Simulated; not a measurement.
Records of electronic-structure calculations.

```
Ag2H2Pd, from a guessed structure to a relaxed one
1.0
    -1.57431    1.57431    5.52153
     1.57431   -1.57431    5.52153
     1.57431    1.57431   -5.52153
Ag Pd H
2 1 2
Direct
  0.34062 0.34062 0.00000
  0.65938 0.65938 0.00000
  0.00000 0.00000 0.00000
  0.15481 0.15481 0.00000
  0.84519 0.84519 0.00000
# method: DFT, PBEsol, plane-wave PAW, files of the set soft_1, scalar-relativistic, no spin, cell and ions relaxed at zero pressure; PAW set soft_1 (and 1 further level or step)
# program: unnamed code
# settings of one run: cutoff 420 eV, 12×12×12 k-mesh, Fermi-Dirac occupations, smearing width 0.05 eV, PAW set soft 1
# cost: 2 runs, 37 s in all on 4 threads of Intel Xeon Platinum 8488C (Sapphire Rapids), shared host (the runs of this entry)
# notes: Bands cross the Fermi level, so it is a metal or semimetal at this level. The runs have no spin, and magnetism wasn’t tested.
# space group, relaxed: I4/mmm
# conventional cell: a = 3.149, b = 3.149, c = 11.043 Å; α = 90.0°, β = 90.0°, γ = 90.0°
# volume per atom: 10.95 Å³ (guess 9.52)
```

[Logs are printed without paths, hosts, clocks, repeated set-up lines and the standing remarks that a program may print on its own settings, such as how far it seeks lower states.]

[Hosts, paths, dates, database ids (printed as entryN), source tags and the programs' standing remarks are cut or masked in the printed files.]
